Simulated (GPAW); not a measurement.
## Local fields in the sheet polarisability of PbO (honeycomb monolayer)

Wanted: the sheet polarisability of PbO (honeycomb monolayer), with cost.

Main program and level: GPAW 26.7.0; LDA and many-body steps on it, plane waves.

## 1. Set-up

The cell holds 2 atoms: 1 Pb and 1 O. Its edges and angles: a = 3.440 Å, b = 3.440 Å, c = 11.400 Å, α = 90.0°, β = 90.0°, γ = 120.0°. Vacuum lies along c.

As a file:

```
Pb O
1.0
     3.44046    0.00000    0.00000
    -1.72023    2.97952    0.00000
     0.00000    0.00000   11.40000
Pb O
1 1
Cartesian
  0.0000 1.9863 5.2048
  1.7202 0.9932 6.1955
```

The structure was relaxed with LDA. The runs that relaxed it are not among those shown. Spin-orbit coupling is left out unless a step names it.

## 2. Empty states on the mesh, 15×15×1 mesh, 155 bands

This step: GPAW 26.7.0; DFT, LDA, plane waves, PAW.

The sums over transitions need many empty states on a uniform mesh; this step solves for them.

run.py reads:

```python
import json
import numpy as np
from gpaw.mpi import world
from gpaw import GPAW

calc = GPAW('gs.gpw').fixed_density(kpts={'size': (15, 15, 1), 'gamma': True},
    nbands=180,
    convergence={'bands': 155},
    txt='nscf.txt')
calc.write('full.gpw', mode='all')
res = {}
kpts = calc.get_ibz_k_points()
res['kpts'] = kpts
res['eigenvalues'] = [calc.get_eigenvalues(kpt=k) for k in range(len(kpts))]
res['n_electrons'] = calc.get_number_of_electrons()

if world.rank == 0:
    with open('result.json', 'w') as f:
        json.dump(res, f, default=lambda x: x.tolist())
```

Launch:

```sh
> mpirun -n 4 gpaw python run.py
```

Numbers of over 12 decimals in the logs are rounded to 6 here.

Log:

```text
Diagonalizing LCAO Hamiltonian
Converting LCAO to pw mode
convergence criteria:
- Maximum integral of absolute [eigenst]ate change: 4e-08 eV^2 / valence electron
maximum number of iterations: 100

SCF iterations
|iter     |     time |      energy | eigst |  dens |
|iter:   1|  |             | +4.52 |       |
|iter:   2|  |             | +3.27 |       |
|iter:   3|  |             | +2.17 |       |
[...]
|iter:  15|  |             | -6.72 |       |
|iter:  16|  |             | -7.14 |       |
|iter:  17|  |             | -7.52c|       |
SCF steps: 17
  __  _  _
 | _ |_)|_||  |
 |__||  | ||/\| - 26.7.0

Input parameters:
  mode=PW(ecut=600.0),
  convergence={'bands': 155},
  gpts=array([20, 20, 70]),
  kpts=MonkhorstPack(size=(15, 15, 1), gamma=True),
  maxiter=100,
  nbands=180,
  occupations=Occupations(name='fermi-dirac', width=0.001, fixmagmom=False),
  parallel={},
  xc=XC(name='LDA')
# Writing to full.gpw (mode='all')
  [... matrices ...]

timing:  # [seconds]
  Total: 0.130  # ━━━━━━━━━━━━━━━━━━━━━━━━━━━━━━━━━━━━━━━━━━━━━━━━━━━━━━━━━━━
```

The job ended after 2.3 min (4 MPI ranks of Arm Neoverse V2, shared host; peak memory 1.2 GiB).

Numbers from this step:

* gap: 2.034 eV
* k of the valence top: 0.3333, 0.3333, 0
* k of the conduction bottom: 0, 0, 0
* least direct gap: 2.565 eV
* k points computed: 27
* lowest point of the top converged band, above the valence top: 67.1173 eV

On this mesh the gap is 2.034 eV.

## 3. RPA response

The response function is computed on a frequency grid, with local fields up to the given cutoff.

This step: linear response, RPA, on LDA, plane waves, PAW.

run.py reads:

```python
import json
import numpy as np
from gpaw.mpi import world
from gpaw.response.df import DielectricFunction

df = DielectricFunction('full.gpw',
    ecut=50,
    nbands=155,
    eta=0.2,
    frequencies={'type': 'nonlinear', 'domega0': 0.05, 'omega2': 10.0},
    intraband=False,
    truncation='2D',
    txt='df.txt')
res = {'optical': {}, 'eels': []}
for d in 'x':
    y0, y = df.get_polarizability(direction=d, xc='RPA', filename=None)
    res['optical'][d] = [y0.real, y0.imag, y.real, y.imag]
res['w'] = df.get_frequencies()
for q_c in [[0.0666666667, 0, 0], [0.2, 0, 0], [0.4666666667, 0, 0], [0.8, 0, 0], [1.2, 0, 0]]:
    res['eels'].append(df.get_eels_spectrum(q_c=q_c, xc='RPA', filename=None))

if world.rank == 0:
    with open('result.json', 'w') as f:
        json.dump(res, f, default=lambda x: x.tolist())
```

Launch:

```sh
> mpirun -n 4 gpaw python run.py
```

Log:

```text
Using integrator: PointIntegrator
NonLinearFrequencyDescriptor(from 0.000 to 87.042 eV, 379 points)
Nonperiodic BCs:  [False False  True]
Using integrator: PointIntegrator
NonLinearFrequencyDescriptor(from 0.000 to 87.042 eV, 379 points)
Nonperiodic BCs:  [False False  True]

Calculating chi0 body with:
    Ground state adapter containing:
    Number of spins: 1
    Number of kpoints: 225
    Number of irreducible kpoints: 27
    Number of completely occupied states: 10
    Number of partially occupied states: 10
    Occupied states memory: 4.2724609375 M / cpu

    Linear response parametrization:
    q_c: [0.0, 0.0, 0.0]
    Number of frequency points: 379
    Planewave cutoff: 50.0
    Number of bands: 155
    Number of planewaves: 79
    Broadening (eta): 0.2
    comm.size: 4
    kncomm.size: 4
    blockcomm.size: 1

    Memory estimate of potentially large arrays:
        chi0_wGG: 36.092209 M / cpu
Integrating chi0 body.

Symmetries of q_c:
    Direct symmetries (Uq -> q): 6
    Indirect symmetries (TUq -> q): 6
In total 12 allowed symmetries.

  [... matrices ...]
27 groups of equivalent kpoints. 88.0% reduction.

Integral kind: spectral function

Calculating chi0 optical extensions with:
    Ground state adapter containing:
    Number of spins: 1
    Number of kpoints: 225
    Number of irreducible kpoints: 27
    Number of completely occupied states: 10
    Number of partially occupied states: 10
    Occupied states memory: 4.2724609375 M / cpu

    Linear response parametrization:
    Number of frequency points: 379
    Planewave cutoff: 50.0
    Number of bands: 155
    Number of planewaves: 79
    Broadening (eta): 0.2
Integrating chi0 head and wings.

Symmetries of q_c:
    Direct symmetries (Uq -> q): 6
    Indirect symmetries (TUq -> q): 6
In total 12 allowed symmetries.

  [... matrices ...]
27 groups of equivalent kpoints. 88.0% reduction.

Integral kind: spectral function wings

Calculating chi0 body with:
    Ground state adapter containing:
    Number of spins: 1
    Number of kpoints: 225
    Number of irreducible kpoints: 27
    Number of completely occupied states: 10
    Number of partially occupied states: 10
    Occupied states memory: 4.2724609375 M / cpu

    Linear response parametrization:
    q_c: [0.0666666667, 0.0, 0.0]
    Number of frequency points: 379
    Planewave cutoff: 50.0
    Number of bands: 155
    Number of planewaves: 85
    Broadening (eta): 0.2
    comm.size: 4
    kncomm.size: 4
    blockcomm.size: 1

    Memory estimate of potentially large arrays:
        chi0_wGG: 41.782761 M / cpu
Integrating chi0 body.

Symmetries of q_c:
    Direct symmetries (Uq -> q): 2
    Indirect symmetries (TUq -> q): 0
In total 2 allowed symmetries.

  [... matrices ...]
120 groups of equivalent kpoints. 46.666667% reduction.

Integral kind: spectral function

[... 4 further calls ...]
```

It took 85 s on 4 MPI ranks; peak memory 1.8 GiB; 5.7 min of CPU time.

Numbers from this step:

```
static polarisability of the sheet (Å) : 1.810
the same without local fields          : 2.060
```

The static value is 1.81.

The Im polarisability of the sheet has structure finer than the step of the table below, so its rows give means over 1 eV, whole bins alone (the curve runs from 0 to 39.8 eV). Peaks (eV: height): xx, no local fields 3.4: 3.13, 5.4: 4.06; xx, local fields 3.6: 2.74, 5.4: 3.54.

RPA, broadening 0.2 eV. Table of Im polarisability of the sheet by photon energy; means over each step:

| photon energy (eV) | xx, no local fields (Å) | xx, local fields (Å) |
| --- | --- | --- |
| 1 | 0.0542 | 0.0447 |
| 2 | 0.266 | 0.208 |
| 3 | 2.16 | 1.71 |
| 4 | 2.02 | 1.88 |
| 5 | 3.04 | 2.58 |
| 6 | 2.46 | 2.34 |
| 7 | 1.22 | 1.14 |
| 8 | 1.16 | 1.05 |
| 9 | 0.848 | 0.800 |
| 10 | 0.884 | 0.786 |
| 11 | 0.565 | 0.585 |
| 12 | 0.343 | 0.321 |
| 13 | 0.335 | 0.301 |
| 14 | 0.286 | 0.260 |
| 15 | 0.250 | 0.216 |
| 16 | 0.201 | 0.198 |
| 17 | 0.176 | 0.162 |
| 18 | 0.213 | 0.185 |
| 19 | 0.204 | 0.177 |
| 20 | 0.201 | 0.165 |
| 21 | 0.208 | 0.178 |
| 22 | 0.176 | 0.158 |
| 23 | 0.195 | 0.170 |
| 24 | 0.163 | 0.172 |
| 25 | 0.101 | 0.107 |
| 26 | 0.0886 | 0.0884 |
| 27 | 0.0934 | 0.0911 |
| 28 | 0.109 | 0.109 |
| 29 | 0.0846 | 0.0884 |
| 30 | 0.0794 | 0.0792 |
| 31 | 0.0829 | 0.0793 |
| 32 | 0.0807 | 0.0765 |
| 33 | 0.0805 | 0.0747 |
| 34 | 0.0822 | 0.0744 |
| 35 | 0.0901 | 0.0778 |
| 36 | 0.0872 | 0.0743 |
| 37 | 0.0775 | 0.0699 |
| 38 | 0.0699 | 0.0623 |
| 39 | 0.0755 | 0.0675 |

## 4. RPA response, local-field cutoff (15×15×1 mesh, 155 bands, screening to 15 eV, broadening 0.2 eV)

run.py: that of step 3 with these lines changed.

```diff
@@ -6,3 +6,3 @@
 df = DielectricFunction('full.gpw',
-    ecut=50,
+    ecut=15,
     nbands=155,
@@ -18,3 +18,3 @@
 res['w'] = df.get_frequencies()
-for q_c in [[0.0666666667, 0, 0], [0.2, 0, 0], [0.4666666667, 0, 0], [0.8, 0, 0], [1.2, 0, 0]]:
+for q_c in [[0.4666666667, 0, 0]]:
     res['eels'].append(df.get_eels_spectrum(q_c=q_c, xc='RPA', filename=None))
```

Launch:

```sh
> mpirun -n 4 gpaw python run.py
```

Log:

```text
Using integrator: PointIntegrator
NonLinearFrequencyDescriptor(from 0.000 to 87.042 eV, 379 points)
Nonperiodic BCs:  [False False  True]
Using integrator: PointIntegrator
NonLinearFrequencyDescriptor(from 0.000 to 87.042 eV, 379 points)
Nonperiodic BCs:  [False False  True]

Calculating chi0 body with:
    Ground state adapter containing:
    Number of spins: 1
    Number of kpoints: 225
    Number of irreducible kpoints: 27
    Number of completely occupied states: 10
    Number of partially occupied states: 10
    Occupied states memory: 4.2724609375 M / cpu

    Linear response parametrization:
    q_c: [0.0, 0.0, 0.0]
    Number of frequency points: 379
    Planewave cutoff: 15.0
    Number of bands: 155
    Number of planewaves: 7
    Broadening (eta): 0.2
    comm.size: 4
    kncomm.size: 4
    blockcomm.size: 1

    Memory estimate of potentially large arrays:
        chi0_wGG: 0.283371 M / cpu
Integrating chi0 body.

Symmetries of q_c:
    Direct symmetries (Uq -> q): 6
    Indirect symmetries (TUq -> q): 6
In total 12 allowed symmetries.

  [... matrices ...]
27 groups of equivalent kpoints. 88.0% reduction.

Integral kind: spectral function

Calculating chi0 optical extensions with:
    Ground state adapter containing:
    Number of spins: 1
    Number of kpoints: 225
    Number of irreducible kpoints: 27
    Number of completely occupied states: 10
    Number of partially occupied states: 10
    Occupied states memory: 4.2724609375 M / cpu

    Linear response parametrization:
    Number of frequency points: 379
    Planewave cutoff: 15.0
    Number of bands: 155
    Number of planewaves: 7
    Broadening (eta): 0.2
Integrating chi0 head and wings.

Symmetries of q_c:
    Direct symmetries (Uq -> q): 6
    Indirect symmetries (TUq -> q): 6
In total 12 allowed symmetries.

  [... matrices ...]
27 groups of equivalent kpoints. 88.0% reduction.

Integral kind: spectral function wings

Calculating chi0 body with:
    Ground state adapter containing:
    Number of spins: 1
    Number of kpoints: 225
    Number of irreducible kpoints: 27
    Number of completely occupied states: 10
    Number of partially occupied states: 10
    Occupied states memory: 4.2724609375 M / cpu

    Linear response parametrization:
    q_c: [0.4666666667, 0.0, 0.0]
    Number of frequency points: 379
    Planewave cutoff: 15.0
    Number of bands: 155
    Number of planewaves: 18
    Broadening (eta): 0.2
    comm.size: 4
    kncomm.size: 4
    blockcomm.size: 1

    Memory estimate of potentially large arrays:
        chi0_wGG: 1.873718 M / cpu
Integrating chi0 body.

Symmetries of q_c:
    Direct symmetries (Uq -> q): 2
    Indirect symmetries (TUq -> q): 0
In total 2 allowed symmetries.

  [... matrices ...]
120 groups of equivalent kpoints. 46.666667% reduction.

Integral kind: spectral function
```

Wall time 25 s (4 MPI ranks); peak memory 1.4 GiB.

Numbers from this step:

| Property | Result |
| --- | --- |
| static polarisability of the sheet (Å) | 2.060 |
| the same without local fields | 2.060 |

The static value is 2.06.

The Im polarisability of the sheet has structure finer than the step of the table below, so its rows give means over 2 eV, whole bins alone (the curve runs from 0 to 39.8 eV). Peaks (eV: height): xx, no local fields 3.4: 3.13, 5.4: 4.06; xx, local fields 3.4: 3.13, 5.4: 4.06.

RPA, broadening 0.2 eV. Table of Im polarisability of the sheet by photon energy; means over each step:

| photon energy (eV) | xx, no local fields (Å) | xx, local fields (Å) |
| --- | --- | --- |
| 2 | 0.529 | 0.529 |
| 4 | 2.32 | 2.32 |
| 6 | 2.47 | 2.47 |
| 8 | 1.09 | 1.09 |
| 10 | 0.811 | 0.811 |
| 12 | 0.360 | 0.360 |
| 14 | 0.290 | 0.290 |
| 16 | 0.203 | 0.203 |
| 18 | 0.206 | 0.206 |
| 20 | 0.203 | 0.203 |
| 22 | 0.185 | 0.185 |
| 24 | 0.159 | 0.159 |
| 26 | 0.0900 | 0.0900 |
| 28 | 0.101 | 0.101 |
| 30 | 0.0801 | 0.0801 |
| 32 | 0.0814 | 0.0814 |
| 34 | 0.0839 | 0.0839 |
| 36 | 0.0863 | 0.0863 |
| 38 | 0.0723 | 0.0723 |

## 5. RPA response, fewer bands (15×15×1 mesh, 15 bands, screening to 50 eV, broadening 0.2 eV)

run.py: that of step 4 with these lines changed.

```diff
@@ -6,4 +6,4 @@
 df = DielectricFunction('full.gpw',
-    ecut=15,
-    nbands=155,
+    ecut=50,
+    nbands=15,
     eta=0.2,
@@ -18,3 +18,3 @@
 res['w'] = df.get_frequencies()
-for q_c in [[0.4666666667, 0, 0]]:
+for q_c in []:
     res['eels'].append(df.get_eels_spectrum(q_c=q_c, xc='RPA', filename=None))
```

Launch:

```sh
> mpirun -n 4 gpaw python run.py
```

Log:

```text
Using integrator: PointIntegrator
NonLinearFrequencyDescriptor(from 0.000 to 27.934 eV, 260 points)
Nonperiodic BCs:  [False False  True]
Using integrator: PointIntegrator
NonLinearFrequencyDescriptor(from 0.000 to 27.934 eV, 260 points)
Nonperiodic BCs:  [False False  True]

Calculating chi0 body with:
    Ground state adapter containing:
    Number of spins: 1
    Number of kpoints: 225
    Number of irreducible kpoints: 27
    Number of completely occupied states: 10
    Number of partially occupied states: 10
    Occupied states memory: 4.2724609375 M / cpu

    Linear response parametrization:
    q_c: [0.0, 0.0, 0.0]
    Number of frequency points: 260
    Planewave cutoff: 50.0
    Number of bands: 15
    Number of planewaves: 79
    Broadening (eta): 0.2
    comm.size: 4
    kncomm.size: 4
    blockcomm.size: 1

    Memory estimate of potentially large arrays:
        chi0_wGG: 24.759827 M / cpu
Integrating chi0 body.

Symmetries of q_c:
    Direct symmetries (Uq -> q): 6
    Indirect symmetries (TUq -> q): 6
In total 12 allowed symmetries.

  [... matrices ...]
27 groups of equivalent kpoints. 88.0% reduction.

Integral kind: spectral function

Calculating chi0 optical extensions with:
    Ground state adapter containing:
    Number of spins: 1
    Number of kpoints: 225
    Number of irreducible kpoints: 27
    Number of completely occupied states: 10
    Number of partially occupied states: 10
    Occupied states memory: 4.2724609375 M / cpu

    Linear response parametrization:
    Number of frequency points: 260
    Planewave cutoff: 50.0
    Number of bands: 15
    Number of planewaves: 79
    Broadening (eta): 0.2
Integrating chi0 head and wings.

Symmetries of q_c:
    Direct symmetries (Uq -> q): 6
    Indirect symmetries (TUq -> q): 6
In total 12 allowed symmetries.

  [... matrices ...]
27 groups of equivalent kpoints. 88.0% reduction.

Integral kind: spectral function wings
```

Elapsed: 3.8 s, on 4 MPI ranks; peak memory 0.6 GiB.

This step gave:

```yaml
static_polarisability_of_the_sheet_a: 1.720
the_same_without_local_fields: 1.920
```

## 6. RPA response, scissors (15×15×1 mesh, 155 bands, screening to 50 eV, broadening 0.2 eV)

run.py: that of step 5 with these lines changed.

```diff
@@ -7,3 +7,3 @@
     ecut=50,
-    nbands=15,
+    nbands=155,
     eta=0.2,
@@ -12,2 +12,3 @@
     truncation='2D',
+    eshift=0.5,
     txt='df.txt')
```

Launch:

```sh
> mpirun -n 4 gpaw python run.py
```

Log:

```text
Using integrator: PointIntegrator
NonLinearFrequencyDescriptor(from 0.000 to 87.042 eV, 379 points)
Nonperiodic BCs:  [False False  True]
Using integrator: PointIntegrator
NonLinearFrequencyDescriptor(from 0.000 to 87.042 eV, 379 points)
Nonperiodic BCs:  [False False  True]

Calculating chi0 body with:
    Ground state adapter containing:
    Number of spins: 1
    Number of kpoints: 225
    Number of irreducible kpoints: 27
    Number of completely occupied states: 10
    Number of partially occupied states: 10
    Occupied states memory: 4.2724609375 M / cpu

[...]
Ground state adapter containing:
    Number of spins: 1
    Number of kpoints: 225
    Number of irreducible kpoints: 27
    Number of completely occupied states: 10
    Number of partially occupied states: 10
    Occupied states memory: 4.2724609375 M / cpu

    Linear response parametrization:
    Number of frequency points: 379
    Planewave cutoff: 50.0
    Number of bands: 155
    Number of planewaves: 79
    Broadening (eta): 0.2
Integrating chi0 head and wings.

Symmetries of q_c:
    Direct symmetries (Uq -> q): 6
    Indirect symmetries (TUq -> q): 6
In total 12 allowed symmetries.

  [... matrices ...]
27 groups of equivalent kpoints. 88.0% reduction.

Integral kind: spectral function wings
```

It took 11 s on 4 MPI ranks; peak memory 1.6 GiB; 42 s of CPU time.

This step gave:

```
static polarisability of the sheet (Å) : 1.649
the same without local fields          : 1.866
```

The static value is 1.65.

The Im polarisability of the sheet has structure finer than the step of the table below, so its rows give means over 2 eV, whole bins alone (the curve runs from 0 to 39.8 eV). Peaks (eV: height): xx, no local fields 4.0: 3.11, 5.8: 3.87; xx, local fields 4.2: 2.72, 6.0: 3.48.

RPA, broadening 0.2 eV. Table of Im polarisability of the sheet by photon energy; means over each step:

```csv
photon energy (eV),"xx, no local fields (Å)","xx, local fields (Å)"
2,0.161,0.129
4,2.09,1.80
6,2.76,2.47
8,1.19,1.09
10,0.867,0.796
12,0.453,0.455
14,0.311,0.282
16,0.226,0.209
18,0.195,0.174
20,0.202,0.171
22,0.192,0.169
24,0.180,0.172
26,0.0945,0.0979
28,0.102,0.101
30,0.0819,0.0840
32,0.0819,0.0782
34,0.0814,0.0748
36,0.0887,0.0763
38,0.0737,0.0663
```

## 7. RPA response, unknown integration mode (15×15×1 mesh, 155 bands, screening to 30 eV, broadening 0.2 eV)

run.py: that of step 6 with these lines changed.

```diff
@@ -6,3 +6,3 @@
 df = DielectricFunction('full.gpw',
-    ecut=50,
+    ecut=30,
     nbands=155,
@@ -12,3 +12,3 @@
     truncation='2D',
-    eshift=0.5,
+    integrationmode='gaussian',
     txt='df.txt')
```

Launch:

```sh
> mpirun -n 4 gpaw python run.py
```

Log:

```text

--- the script ended with ---
ValueError: Integration mode "gaussian" not implemented.
```

It took 12 s on 4 MPI ranks; peak memory 0.63 GiB.

The run stopped with an error after 12 s.

The program's words: ValueError: Integration mode "gaussian" not implemented.

The fault put into this input: unknown integration mode.

## 8. The runs together

Times are wall times on 4 MPI ranks of Arm Neoverse V2, shared host, good to a factor of about two.

The polarisability of a sheet is α = (ε − 1) L / 4π, with L the height of the cell, and does not depend on L.

| run | static polarisability (Å) | without local fields | time |
| --- | --- | --- | --- |
| RPA response | 1.81 | 2.06 | 85 s |
| RPA response, local-field cutoff (15×15×1 mesh, 155 bands, screening to 15 eV, broadening 0.2 eV) | 2.06 | 2.06 | 25 s |
| RPA response, fewer bands (15×15×1 mesh, 15 bands, screening to 50 eV, broadening 0.2 eV) | 1.72 | 1.92 | 3.8 s |
| RPA response, scissors (15×15×1 mesh, 155 bands, screening to 50 eV, broadening 0.2 eV) | 1.65 | 1.87 | 11 s |

## 9. What came out

```
RPA response                                                                                      : static polarisability (Å) 1.81
RPA response, local-field cutoff (15×15×1 mesh, 155 bands, screening to 15 eV, broadening 0.2 eV) : static polarisability (Å) 2.06
RPA response, fewer bands (15×15×1 mesh, 15 bands, screening to 50 eV, broadening 0.2 eV)         : static polarisability (Å) 1.72
RPA response, scissors (15×15×1 mesh, 155 bands, screening to 50 eV, broadening 0.2 eV)           : static polarisability (Å) 1.65
```

What this shows: In the optical limit the electronic static polarisability (Å) is 1.81, against 2.06 without local fields. RPA response, local-field cutoff (15×15×1 mesh, 155 bands, screening to 15 eV, broadening 0.2 eV): static polarisability (Å) = 2.06. RPA response, fewer bands (15×15×1 mesh, 15 bands, screening to 50 eV, broadening 0.2 eV): static polarisability (Å) = 1.72. RPA response, scissors (15×15×1 mesh, 155 bands, screening to 50 eV, broadening 0.2 eV): static polarisability (Å) = 1.65. ε(0) converges slowly with a Γ-centred mesh, and this one is not shown settled. Unless a shift is named, the levels are those of the density functional, and only a kernel with a long-range part can bind an exciton.

[Paths, hosts, dates, memory and timing lines, banners, echoed tables and standing remarks are left out of the program output.]

[Logs are printed without paths, hosts, clocks, repeated set-up lines and the standing remarks that a program may print on its own settings, such as how far it seeks lower states.]

[Runs of the session that timed out or met a known fault of the program may be left out.]

[Hosts, paths, dates, database ids (printed as entryN), source tags and the programs' standing remarks are cut or masked in the printed files.]
